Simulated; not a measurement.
# Pulling apart: H, between Co atomic chains, part 2 of 4

When does the contact break, and what does it conduct before?

DFT PBE, plane waves, PAW; relaxation of a junction, electrodes held but for their tips (the session's first sound run).

So far. Step 2 (Relaxing the junction, displacement 0 Å): The largest force component on a free atom ends at 0.001 eV/Å, under the limit of 0.07. The apex atoms end 3.20 Å apart, and their nearest bridge atoms lie at 1.60 Å (Co–H) and 1.60 Å (Co–H).

## 3. Transmission, displacement 0 Å

This step: DFT PBE, plane waves, PAW; transmission of a junction between electrodes.

The cell is now read as a scatterer between two semi-infinite leads, named by two sites one period apart. The scattering states in its self-consistent potential are matched to the leads' states at each energy. One point across is taken, as for a wire in vacuum.

Contents of input.yaml:

```yaml
crystal:
  lattice:
    - [7.0, 0.0, 0.0]
    - [0.0, 7.0, 0.0]
    - [0.0, 0.0, 26.79]
  atoms:
    - { symbol: Co, position: [0.5, 0.5, 0.0], spin: 2.0 }
    - { symbol: Co, position: [0.5, 0.5, 0.080253826], spin: 2.0 }
    - { symbol: Co, position: [0.5, 0.5, 0.160507652], spin: 2.0 }
    - { symbol: Co, position: [0.5, 0.5, 0.240761478], spin: 2.0 }
    - { symbol: Co, position: [0.5, 0.5, 0.322230552], spin: 2.06 }
    - { symbol: Co, position: [0.5, 0.5, 0.4001969972], spin: 1.69 }
    - { symbol: H, position: [0.5, 0.5, 0.459873087] }
    - { symbol: Co, position: [0.5, 0.5, 0.5195491768], spin: 1.69 }
    - { symbol: Co, position: [0.5, 0.5, 0.597515622], spin: 2.06 }
    - { symbol: Co, position: [0.5, 0.5, 0.678984696], spin: 2.0 }
    - { symbol: Co, position: [0.5, 0.5, 0.759238522], spin: 2.0 }
    - { symbol: Co, position: [0.5, 0.5, 0.839492348], spin: 2.0 }
    - { symbol: Co, position: [0.5, 0.5, 0.919746174], spin: 2.0 }
magnetization:
  spin_polarized: true
kpoints:
  mp_grid: { grid: [1, 1, 4] }
scf:
  occupations: { method: fermi_dirac, width: 0.05 }
hamiltonian:
  xc: pbe
output:
  transmission:
    leads: [[12, 0]]
    e_range: [-0.5, 0.5]
    de: 0.05
    kmesh: [1, 1]
    reduced_basis: true
  write_potential: true
  write_density: true
  volumetric_format: npy
basis:
  ecutwfc: "340 eV"
```

Started as:

```console
dft run input.yaml --threads 8 --pin off --max-ram 16384MiB --backend cpu --events-out ev --progress --plain --runs-dir out
```

Numbers of over 12 decimals in the logs are rounded to 6 here.

The program printed:

```text
[...]
Crystal: 13 atoms, lattice volume = 1312.710 Å³
Basis set: ecut = 340 eV, 18725 PW (Γ)
Bands: 138, of which v1, the nominal top of the filled ones, is band 103 counted from 1 (102 counted from 0)
Symmetry: 16 space group operations
[...]
k-points: 3 of 4
[...]
Starting moments: Σ|m| = 23.5 μB on 12 of 13 sites
[...]
SCF iter   1: F=—  HF=-61479.148387 eV  |F-HF|=—  |Δ(HF+E_count)|=         —  Δρ=3.87e-2 (↑3.87e-2 ↓1.50e-2)  dr2=1.81e1  dr2_m=6.76e0  M=28.031 μB ∫|m|=28.250 μB  β_m=0.30  ethr=3.10e-3  ⟨swp⟩=8.2  Hψ=3613  notcnv=0  defer=6
[...]
SCF iter  32: F=-61492.012566 eV  HF=-61492.012566 eV  |F-HF|=1.50e-8  |Δ(HF+E_count)|=   4.54e-8  Δρ=8.71e-7 (↑5.71e-7 ↓8.71e-7)  dr2=1.50e-8  dr2_m=1.41e-9  M=26.665 μB ∫|m|=27.235 μB  ethr=4.19e-11  ⟨swp⟩=12.3  Hψ=3336  notcnv=0
SCF 1 converged in 32 iterations: F = -61492.012566 eV  dr2 = 1.50e-8
[...]
transmission: 62 of 372 steps passed
transmission: 93 of 372 steps passed
[...]
transmission: 372 of 372 steps passed
Symmetry: 8 space group operations
[...]
SCF iter  12: F=-61492.074820 eV  HF=-61492.074820 eV  |F-HF|=3.82e-9  |Δ(HF+E_count)|=  2.18e-11  Δρ=4.05e-7 (↑4.05e-7 ↓4.03e-7)  dr2=4.36e-9  dr2_m=7.34e-10  M=26.653 μB ∫|m|=27.236 μB  ethr=2.12e-12  ⟨swp⟩=1.0  Hψ=2596  notcnv=0
SCF 2 converged in 12 iterations: F = -61492.074820 eV  dr2 = 4.36e-9
[...]
SCF iter   2: F=-61492.074820 eV  HF=-61492.074820 eV  |F-HF|=4.80e-9  |Δ(HF+E_count)|=  4.15e-10  Δρ=6.10e-7 (↑1.72e-7 ↓6.10e-7)  dr2=6.04e-9  dr2_m=1.41e-9  M=26.653 μB ∫|m|=27.236 μB  ethr=2.13e-12  ⟨swp⟩=8.2  Hψ=2403  notcnv=0
SCF 3 converged in 2 iterations: F = -61492.074820 eV  dr2 = 6.04e-9
transmission: 62 of 372 steps passed
transmission: 93 of 372 steps passed
[...]
transmission: 372 of 372 steps passed
Symmetry: 4 space group operations
k-points: 3 of 4 (time reversal used)
[...]
SCF iter   4: F=—  HF=-61492.073112 eV  |F-HF|=—  |Δ(HF+E_count)|=   2.50e-3  Δρ=4.24e-4 (↑4.96e-5 ↓4.24e-4)  dr2=3.81e-3  dr2_m=4.48e-4  M=26.656 μB ∫|m|=27.240 μB  ethr=4.88e-7  ⟨swp⟩=1.0  Hψ=2164  notcnv=0
an SCF along what the orbitals of the run's state read of its open shells (or to have them read: on a GPU, or by another smearing), with 12 of the crystal's symmetry operations given up, reached no lower state that the run goes on to. This is no proof of a minimum
[...]
SCF iter   4: F=—  HF=-61492.074034 eV  |F-HF|=—  |Δ(HF+E_count)|=   7.46e-3  Δρ=1.84e-4 (↑4.81e-5 ↓1.84e-4)  dr2=8.67e-4  dr2_m=8.40e-5  M=26.655 μB ∫|m|=27.227 μB  ethr=4.88e-7  ⟨swp⟩=1.0  Hψ=2293  notcnv=0
[...]
WARN: The output density's exchange-correlation potential varies sharply where the density is thin. Do not read a vacuum level from v_tot or v_xc, or from such a field of the output density. On a cell that repeats whose density bears no net charge and no dipole along the vacuum's axis use v_es (v_loc + v_h of the components); under efield.dipole_correction with no amplitude use v_es + v_field, which holds any externa [...]
at 11 of the mixer's solves, all of them in the SCFs whose states led to this one, it left a direction of its history that read negative out of its fit and stepped the other way along it
SCF converged after 2 iterations
Stability not told: the SCF's own minimisation came to no verdict on its close; the lowest value that the minimisation read is 2.8e-2 (residual 5.6e-2): no lower mode is shown, and none is ruled out
Magnetization: 26.6528 μB (115.8264 up, 89.1736 down)
Absolute magnetization: 27.2368 μB (∫|ρ↑−ρ↓|, with the PAW one-centre terms)
[...]
Per-site moments (μB) at R_I (Å): [(2.025254, 0.886875), (2.042521, 0.886875), (2.033868, 0.886875), (2.000537, 0.886875), (2.070837, 0.861597), (1.705685, 0.659473), (-0.00889698, 0.659473), (1.705685, 0.659473), (2.070837, 0.861597), (2.000537, 0.886875), (2.033868, 0.886875), (2.042521, 0.886875), (2.025254, 0.886875)]
Free energy (F): -61492.074820 eV
[...]
Internal energy: -61491.975171 eV  (E = F + TS)
E sigma→0 (E₀):  -61492.024996 eV
Entropy (-TS):   -0.099648 eV (-7.665 meV/atom)
Fermi energy:    -2.133818 eV
[...]
--- Band table (eV; the first three rows and the last of 6) ---
  k-point 0 ↑: bands = [... 99 lower, -3.7254, -3.7214, -3.7073, -3.7008, -3.6676, -3.3845, -3.3845, -3.3500, ... 31 higher]
  k-point 1 ↑: bands = [... 99 lower, -3.7257, -3.7215, -3.7068, -3.7010, -3.6362, -3.4410, -3.4156, -3.4156, ... 31 higher]
  k-point 2 ↑: bands = [... 99 lower, -3.7010, -3.6841, -3.6841, -3.6449, -3.6086, -3.5624, -3.4491, -3.4491, ... 31 higher]
  k-point 2 ↓: bands = [... 99 lower, -1.5229, -1.5213, -1.5012, -1.4799, -1.4738, -1.4578, -1.4180, -1.4082, ... 31 higher]
--- Transmission ---
  basis      : 349 plane waves across, 31 finite elements along
  points     : 1, standing for a mesh of 1 x 1
  energies   : 21 from -0.500000 to 0.500000 eV about the Fermi level, 0.050000 eV apart; the leads are filled to 0.000000 eV, and channels, transmission and decay are at 0.000000 eV
  crystal 0  : Co1, at the sites [12, 0], period 2.1500 Å, over 17.20 Å; its Hamiltonian steps by up to 41.5 meV: too much for a lead, lay more layers or, if its atoms are ordered, name the step of that order
    offset         : up to 0.0000 Å between an atom of the period and one for which it stands
    channels       : 1.000000e0 up, 4.000000e0 down
    conductance    : none, the energies end too early or step too widely for 300 K: set another output.transmission.e_range or a lower de, or, where they end at an eighth of basis.ecutwfc, a higher one
  junction   : crystal 0 to crystal 0, -0.38 to 24.26 Å
    transmission   : 5.164303e-1 up, 8.897818e-1 down
    error estimate : 3.657726e-5 up, 5.457328e-5 down from the reduction of the transverse basis, at the most 2.498541e-4 at 0.500000 eV
[...]
```

Elapsed: 4.7 min, on 8 threads of Arm Neoverse V2, shared host; peak memory 4.1 GiB.

Numbers from this step:

| Property | Result |
| --- | --- |
| energy at zero smearing | -61492.0250 eV |
| total moment | 26.65 μB |
| absolute moment | 27.24 μB |
| transmission at the energy nearest the Fermi level, spin up | 0.5164 |
| transmission at the energy nearest the Fermi level, spin down | 0.8898 |
| channels at the energy nearest the Fermi level, spin up | 1 |
| channels at the energy nearest the Fermi level, spin down | 4 |
| step of the lead's Hamiltonian | 41.5 meV |

The transmission by energy, zero at the Fermi level:

| energy (eV) | spin up | spin down |
| --- | --- | --- |
| -0.500 | 0.568 | 0.669 |
| -0.450 | 0.563 | 0.691 |
| -0.400 | 0.558 | 0.714 |
| -0.350 | 0.552 | 0.738 |
| -0.300 | 0.547 | 0.761 |
| -0.250 | 0.541 | 0.784 |
| -0.200 | 0.536 | 0.805 |
| -0.150 | 0.531 | 0.825 |
| -0.100 | 0.526 | 0.846 |
| -0.050 | 0.521 | 0.867 |
| 0.000 | 0.516 | 0.890 |
| 0.050 | 0.512 | 0.917 |
| 0.100 | 0.509 | 0.949 |
| 0.150 | 0.506 | 0.987 |
| 0.200 | 0.503 | 1.03 |
| 0.250 | 0.501 | 1.09 |
| 0.300 | 0.499 | 1.15 |
| 0.350 | 0.498 | 1.22 |
| 0.400 | 0.497 | 1.28 |
| 0.450 | 0.497 | 1.35 |
| 0.500 | 0.496 | 1.39 |

The open channels of the lead by energy, zero at the Fermi level:

| energy (eV) | spin up | spin down |
| --- | --- | --- |
| -0.500 | 1 | 5 |
| -0.450 | 1 | 5 |
| -0.400 | 1 | 5 |
| -0.350 | 1 | 5 |
| -0.300 | 1 | 5 |
| -0.250 | 1 | 5 |
| -0.200 | 1 | 5 |
| -0.150 | 1 | 5 |
| -0.100 | 1 | 5 |
| -0.050 | 1 | 5 |
| 0.000 | 1 | 4 |
| 0.050 | 1 | 4 |
| 0.100 | 1 | 4 |
| 0.150 | 1 | 4 |
| 0.200 | 1 | 5 |
| 0.250 | 1 | 5 |
| 0.300 | 1 | 5 |
| 0.350 | 1 | 5 |
| 0.400 | 1 | 5 |
| 0.450 | 1 | 5 |
| 0.500 | 1 | 5 |

Site moment by atom:

| atom | site moment (μB) |
| --- | --- |
| Co1 | 2.03 |
| Co2 | 2.04 |
| Co3 | 2.03 |
| Co4 | 2.00 |
| Co5 | 2.07 |
| Co6 | 1.71 |
| H7 | -0.01 |
| Co8 | 1.71 |
| Co9 | 2.07 |
| Co10 | 2.00 |
| Co11 | 2.03 |
| Co12 | 2.04 |
| Co13 | 2.03 |

The transmission at the computed energy nearest the Fermi level is 0.516 and 0.890 for spin up and down, with 1 spin-up and 4 spin-down channels open in the lead. The lead's Hamiltonian steps by 41.5 meV, which the program calls too much for a lead.

## 4. Relaxing the junction, displacement 0.3 Å

This step: DFT PBE, plane waves, PAW; relaxation of a junction, electrodes held but for their tips.

The electrodes are moved to a displacement of 0.3 Å, starting from the last relaxed geometry, with the added length put in thirds behind each tip atom and into one gap between the tips; the free atoms then relax.

The cell differs from the one that the last finished run ended in (c 26.790 → 27.090 Å).

Contents of input.yaml:

```yaml
crystal:
  lattice:
    - [7.0, 0.0, 0.0]
    - [0.0, 7.0, 0.0]
    - [0.0, 0.0, 27.09]
  atoms:
    - { symbol: Co, position: [0.5, 0.5, 0.0], spin: 2.01 }
    - { symbol: Co, position: [0.5, 0.5, 0.079365079], spin: 2.03 }
    - { symbol: Co, position: [0.5, 0.5, 0.158730159], spin: 2.02 }
    - { symbol: Co, position: [0.5, 0.5, 0.238095238], spin: 1.99 }
    - { symbol: Co, position: [0.5, 0.5, 0.318662107], spin: 2.06 }
    - { symbol: Co, position: [0.5, 0.5, 0.399456536], spin: 1.69 }
    - { symbol: H, position: [0.5, 0.5, 0.458471761] }
    - { symbol: Co, position: [0.5, 0.5, 0.521178385], spin: 1.69 }
    - { symbol: Co, position: [0.5, 0.5, 0.601972813], spin: 2.06 }
    - { symbol: Co, position: [0.5, 0.5, 0.682539683], spin: 1.99 }
    - { symbol: Co, position: [0.5, 0.5, 0.761904762], spin: 2.02 }
    - { symbol: Co, position: [0.5, 0.5, 0.841269841], spin: 2.03 }
    - { symbol: Co, position: [0.5, 0.5, 0.920634921], spin: 2.01 }
magnetization:
  spin_polarized: true
kpoints:
  mp_grid: { grid: [1, 1, 1] }
scf:
  occupations: { method: fermi_dirac, width: 0.1 }
hamiltonian:
  xc: pbe
relax:
  constraints: [{ sites: [0, 1, 2, 3, 9, 10, 11, 12] }]
  f_tol: 0.07
  max_steps: 30
basis:
  ecutwfc: "340 eV"
```

The program printed:

```text
[...]
Crystal: 13 atoms, lattice volume = 1327.410 Å³
Basis set: ecut = 340 eV, 18965 PW (Γ), exchange–correlation on 90×90×360 points (8 copies of the dense FFT grid, shifted against one another)
Bands: 138, of which v1, the nominal top of the filled ones, is band 103 counted from 1 (102 counted from 0)
Symmetry: 8 space group operations
[...]
- { symbol: Co, position: [0.500000, 0.500000, 0.399803] }
    - { symbol: H, position: [0.500000, 0.500000, 0.460449] }
    - { symbol: Co, position: [0.500000, 0.500000, 0.521106] }
    - { symbol: Co, position: [0.500000, 0.500000, 0.599088] }
    - { symbol: Co, position: [0.500000, 0.500000, 0.682539683] }
    - { symbol: Co, position: [0.500000, 0.500000, 0.761904762] }
    - { symbol: Co, position: [0.500000, 0.500000, 0.841269841] }
    - { symbol: Co, position: [0.500000, 0.500000, 0.920634921] }
[key lines of the parts left out:]
SCF converged after 9 iterations
Magnetization: 26.6059 μB (115.8029 up, 89.1971 down)
Free energy (F): -61492.040736 eV
Fermi energy:    -2.065663 eV
```

The job ended after 12 s (8 threads; peak memory 1.2 GiB; 82 s of CPU time).

Relaxation path:

| step | energy less that of the first step (eV) | largest force component (eV/Å) |
| --- | --- | --- |
| 1 | 0.0000 | 0.7007 |
| 2 | -0.0326 | 0.5322 |
| 3 | -0.0669 | 0.1503 |
| 4 | -0.0681 | 0.0389 |

The run keeps the 8 symmetry operations that it works with, so distortions that break them were not tested.

The atoms that moved most (Å):

| atom | dx | dy | dz | length |
| --- | --- | --- | --- | --- |
| Co5 | 0.000 | 0.000 | 0.079 | 0.079 |
| Co9 | 0.000 | 0.000 | -0.078 | 0.078 |
| H7 | 0.000 | 0.000 | 0.054 | 0.054 |
| Co6 | 0.000 | 0.000 | 0.009 | 0.009 |

By hand: the energy changes by -0.0525 eV over 0.30 Å, a mean force of -0.175 eV/Å × 1.602 = -0.28 nN, on the relaxations' thin mesh.

The largest force component on a free atom ends at 0.039 eV/Å, under the limit of 0.07. The apex atoms end 3.29 Å apart, and their nearest bridge atoms lie at 1.64 Å (Co–H) and 1.64 Å (Co–H).

## 5. Transmission between the leads, displacement 0.3 Å

This step: DFT PBE, plane waves, PAW; transmission of a junction between electrodes.

The transmission is computed for this geometry in the same way.

Contents of input.yaml:

```yaml
crystal:
  lattice:
    - [7.0, 0.0, 0.0]
    - [0.0, 7.0, 0.0]
    - [0.0, 0.0, 27.09]
  atoms:
    - { symbol: Co, position: [0.5, 0.5, 0.0], spin: 2.01 }
    - { symbol: Co, position: [0.5, 0.5, 0.079365079], spin: 2.03 }
    - { symbol: Co, position: [0.5, 0.5, 0.158730159], spin: 2.02 }
    - { symbol: Co, position: [0.5, 0.5, 0.238095238], spin: 1.99 }
    - { symbol: Co, position: [0.5, 0.5, 0.3215956238], spin: 2.08 }
    - { symbol: Co, position: [0.5, 0.5, 0.3998029486], spin: 1.75 }
    - { symbol: H, position: [0.5, 0.5, 0.4604491862] }
    - { symbol: Co, position: [0.5, 0.5, 0.5211060752], spin: 1.75 }
    - { symbol: Co, position: [0.5, 0.5, 0.5990884505], spin: 2.08 }
    - { symbol: Co, position: [0.5, 0.5, 0.682539683], spin: 1.99 }
    - { symbol: Co, position: [0.5, 0.5, 0.761904762], spin: 2.02 }
    - { symbol: Co, position: [0.5, 0.5, 0.841269841], spin: 2.03 }
    - { symbol: Co, position: [0.5, 0.5, 0.920634921], spin: 2.01 }
magnetization:
  spin_polarized: true
kpoints:
  mp_grid: { grid: [1, 1, 4] }
scf:
  occupations: { method: fermi_dirac, width: 0.05 }
hamiltonian:
  xc: pbe
output:
  transmission:
    leads: [[12, 0]]
    e_range: [-0.5, 0.5]
    de: 0.05
    kmesh: [1, 1]
    reduced_basis: true
  write_potential: true
  write_density: true
  volumetric_format: npy
basis:
  ecutwfc: "340 eV"
```

The program printed:

```text
[...]
Crystal: 13 atoms, lattice volume = 1327.410 Å³
Basis set: ecut = 340 eV, 18965 PW (Γ)
Bands: 138, of which v1, the nominal top of the filled ones, is band 103 counted from 1 (102 counted from 0)
Symmetry: 8 space group operations
[...]
k-points: 3 of 4 (time reversal used)
[...]
Starting moments: Σ|m| = 23.76 μB on 12 of 13 sites
[...]
SCF iter   1: F=—  HF=-61479.645708 eV  |F-HF|=—  |Δ(HF+E_count)|=         —  Δρ=3.80e-2 (↑3.80e-2 ↓1.43e-2)  dr2=1.80e1  dr2_m=6.43e0  M=28.238 μB ∫|m|=28.462 μB  β_m=0.30  ethr=3.10e-3  ⟨swp⟩=8.3  Hψ=3627  notcnv=0  defer=11
[...]
SCF iter  23: F=-61492.063496 eV  HF=-61492.063496 eV  |F-HF|=1.04e-8  |Δ(HF+E_count)|=   4.74e-8  Δρ=9.52e-7 (↑4.23e-7 ↓9.52e-7)  dr2=1.47e-8  dr2_m=2.06e-9  M=26.830 μB ∫|m|=27.422 μB  ethr=1.86e-11  ⟨swp⟩=12.5  Hψ=3459  notcnv=0
SCF 1 converged in 23 iterations: F = -61492.063496 eV  dr2 = 1.47e-8
[...]
transmission: 62 of 372 steps passed
transmission: 93 of 372 steps passed
[...]
transmission: 372 of 372 steps passed
Symmetry: 4 space group operations
[...]
SCF iter  12: F=-61492.125252 eV  HF=-61492.125252 eV  |F-HF|=8.43e-9  |Δ(HF+E_count)|=  5.82e-11  Δρ=5.78e-7 (↑2.11e-7 ↓5.78e-7)  dr2=9.22e-9  dr2_m=1.07e-9  M=26.820 μB ∫|m|=27.425 μB  ethr=4.51e-12  ⟨swp⟩=1.0  Hψ=2309  notcnv=0
SCF 2 converged in 12 iterations: F = -61492.125252 eV  dr2 = 9.22e-9
[...]
SCF iter   2: F=-61492.125252 eV  HF=-61492.125252 eV  |F-HF|=4.82e-9  |Δ(HF+E_count)|=  1.82e-10  Δρ=3.41e-7 (↑1.34e-7 ↓3.41e-7)  dr2=4.67e-9  dr2_m=3.44e-10  M=26.820 μB ∫|m|=27.425 μB  ethr=4.45e-12  ⟨swp⟩=8.2  Hψ=2371  notcnv=0
SCF 3 converged in 2 iterations: F = -61492.125252 eV  dr2 = 4.67e-9
transmission: 62 of 372 steps passed
transmission: 93 of 372 steps passed
[...]
transmission: 372 of 372 steps passed
[...]
SCF iter   4: F=—  HF=-61492.125268 eV  |F-HF|=—  |Δ(HF+E_count)|=   5.90e-3  Δρ=6.98e-4 (↑4.46e-5 ↓6.98e-4)  dr2=3.59e-2  dr2_m=1.41e-3  M=26.817 μB ∫|m|=27.413 μB  ethr=4.88e-7  ⟨swp⟩=1.0  Hψ=2379  notcnv=0
[...]
SCF converged after 2 iterations
[...]
Magnetization: 26.8199 μB (115.9100 up, 89.0900 down)
Absolute magnetization: 27.4252 μB (∫|ρ↑−ρ↓|, with the PAW one-centre terms)
[...]
Per-site moments (μB) at R_I (Å): [(2.028575, 0.886875), (2.037880, 0.886875), (2.041420, 0.886875), (2.014314, 0.886875), (2.099664, 0.873938), (1.766766, 0.677699), (-0.00921047, 0.677699), (1.767267, 0.677818), (2.097211, 0.871424), (2.013488, 0.886875), (2.041503, 0.886875), (2.037902, 0.886875), (2.028481, 0.886875)]
Free energy (F): -61492.125252 eV
[...]
Internal energy: -61492.023159 eV  (E = F + TS)
E sigma→0 (E₀):  -61492.074205 eV
Entropy (-TS):   -0.102093 eV (-7.853 meV/atom)
Fermi energy:    -2.141633 eV
[...]
--- Band table (eV; the first three rows and the last of 6) ---
  k-point 0 ↑: bands = [... 99 lower, -3.7468, -3.7434, -3.7262, -3.7191, -3.7080, -3.4803, -3.4803, -3.4438, ... 31 higher]
  k-point 1 ↑: bands = [... 99 lower, -3.7464, -3.7428, -3.7255, -3.7188, -3.6808, -3.5046, -3.5046, -3.4943, ... 31 higher]
  k-point 2 ↑: bands = [... 99 lower, -3.7431, -3.7257, -3.7191, -3.6726, -3.6675, -3.5964, -3.5307, -3.5307, ... 31 higher]
  k-point 2 ↓: bands = [... 99 lower, -1.5789, -1.5365, -1.5360, -1.5161, -1.4948, -1.4811, -1.4369, -1.4310, ... 31 higher]
--- Transmission ---
  basis      : 349 plane waves across, 31 finite elements along
  points     : 1, standing for a mesh of 1 x 1
[...]
channels       : 1.000000e0 up, 4.000000e0 down
[...]
junction   : crystal 0 to crystal 0, -0.38 to 24.56 Å
    transmission   : 5.191393e-1 up, 8.180566e-1 down
[...]
```

The job ended after 4.2 min (8 threads; peak memory 3.6 GiB; 31 min of CPU time).

This step gave:

* energy at zero smearing: -61492.0742 eV
* total moment: 26.82 μB
* absolute moment: 27.43 μB
* transmission at the energy nearest the Fermi level, spin up: 0.5191
* transmission at the energy nearest the Fermi level, spin down: 0.8181
* step of the lead's Hamiltonian: 44.3 meV

The transmission by energy, zero at the Fermi level:

| energy (eV) | spin up | spin down |
| --- | --- | --- |
| -0.500 | 0.549 | 0.524 |
| -0.450 | 0.546 | 0.538 |
| -0.400 | 0.543 | 0.554 |
| -0.350 | 0.540 | 0.574 |
| -0.300 | 0.537 | 0.598 |
| -0.250 | 0.534 | 0.625 |
| -0.200 | 0.530 | 0.656 |
| -0.150 | 0.527 | 0.691 |
| -0.100 | 0.524 | 0.730 |
| -0.050 | 0.522 | 0.772 |
| 0.000 | 0.519 | 0.818 |
| 0.050 | 0.517 | 0.870 |
| 0.100 | 0.515 | 0.928 |
| 0.150 | 0.513 | 0.995 |
| 0.200 | 0.512 | 1.07 |
| 0.250 | 0.511 | 1.16 |
| 0.300 | 0.510 | 1.25 |
| 0.350 | 0.510 | 1.34 |
| 0.400 | 0.509 | 1.43 |
| 0.450 | 0.509 | 1.49 |
| 0.500 | 0.509 | 1.52 |

Site moment by atom:

| atom | site moment (μB) |
| --- | --- |
| Co1 | 2.03 |
| Co2 | 2.04 |
| Co3 | 2.04 |
| Co4 | 2.01 |
| Co5 | 2.10 |
| Co6 | 1.77 |
| H7 | -0.01 |
| Co8 | 1.77 |
| Co9 | 2.10 |
| Co10 | 2.01 |
| Co11 | 2.04 |
| Co12 | 2.04 |
| Co13 | 2.03 |

The transmission at the computed energy nearest the Fermi level is 0.519 and 0.818 for spin up and down, with 1 spin-up and 4 spin-down channels open in the lead. The lead's Hamiltonian steps by 44.3 meV, which the program calls too much for a lead.

[end of part 2 of 4]

[Logs are printed without paths, hosts, clocks, repeated set-up lines and the standing remarks that a program may print on its own settings, such as how far it seeks lower states.]

[Hosts, paths, dates, database ids (printed as entryN), source tags and the programs' standing remarks are cut or masked in the printed files.]
